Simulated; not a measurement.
# Calculated records

### Structural relaxation of random alloy of the diamond Si-C (dilute carbon) line, x = 0.0781 (64 atoms)

The cell holds 64 atoms: 59 Si and 5 C. Cell: a = 10.603 Å, b = 10.599 Å, c = 10.583 Å, α = 90.0°, β = 90.0°, γ = 90.0°. It derives from Si (diamond Si-C (dilute carbon)) and C, repeated 2×2×2. diamond Si-C (dilute carbon): 64 atoms, 5 of 64 Si sites given to C at random, cell and internal coordinates interpolated linearly between the end members (Vegard's rule), displaced by a Gaussian of 0.02 Å. Lattice constants are starting values near those of PBE; then relaxed.

| Quantity | Value |
| --- | --- |
| method | Kohn-Sham DFT, PBE, PAW (set soft_2), plane waves (and 3 further levels or steps) |
| program | unnamed code |
| settings of one run | cutoff 420 eV, 2×2×2 k-mesh, Fermi-Dirac occupations, smearing width 0.025 eV, threads 4, repeats 1×1×1, PAW set soft 2 |
| cost | 7 runs, 15 min in all on 4 threads of Arm Neoverse V1, shared host (the runs of this entry) |
| notes | The highest filled and lowest empty levels differ by 0.319 eV (on the run’s k-points); a semilocal functional tends to put such gaps too low. The host structure and its lattice constant were typed by rule, without a check against the phase diagram. |
| energy change in the relaxation | -162.4 meV/atom |
| r.m.s. displacement | 0.212 Å |
| largest displacement | 0.505 Å |
| free energy per atom | -605.6235 eV/atom |
| density | 2.397 g/cm³ |
| pressure | -0.007783 GPa |
| r.m.s. force component | 0.00448 eV/Å |
| spacing of highest filled and lowest empty level | 0.3194 eV |
| wall time of the 7 DFT runs | 15 min |

Relaxation lowers the energy by 162 meV/atom and moves atoms by 0.21 Å r.m.s.; the r.m.s. force component goes from 0.92 to 0.0045 eV/Å. Displacements are taken in the final cell, so they leave out its strain. By the final cutoffs 0 of 114 bonded pairs parted and 14 joined. The cell shrank by 1.3 % in volume.

[Hosts, paths, dates, database ids (printed as entryN), source tags and the programs' standing remarks are cut or masked in the printed files.]
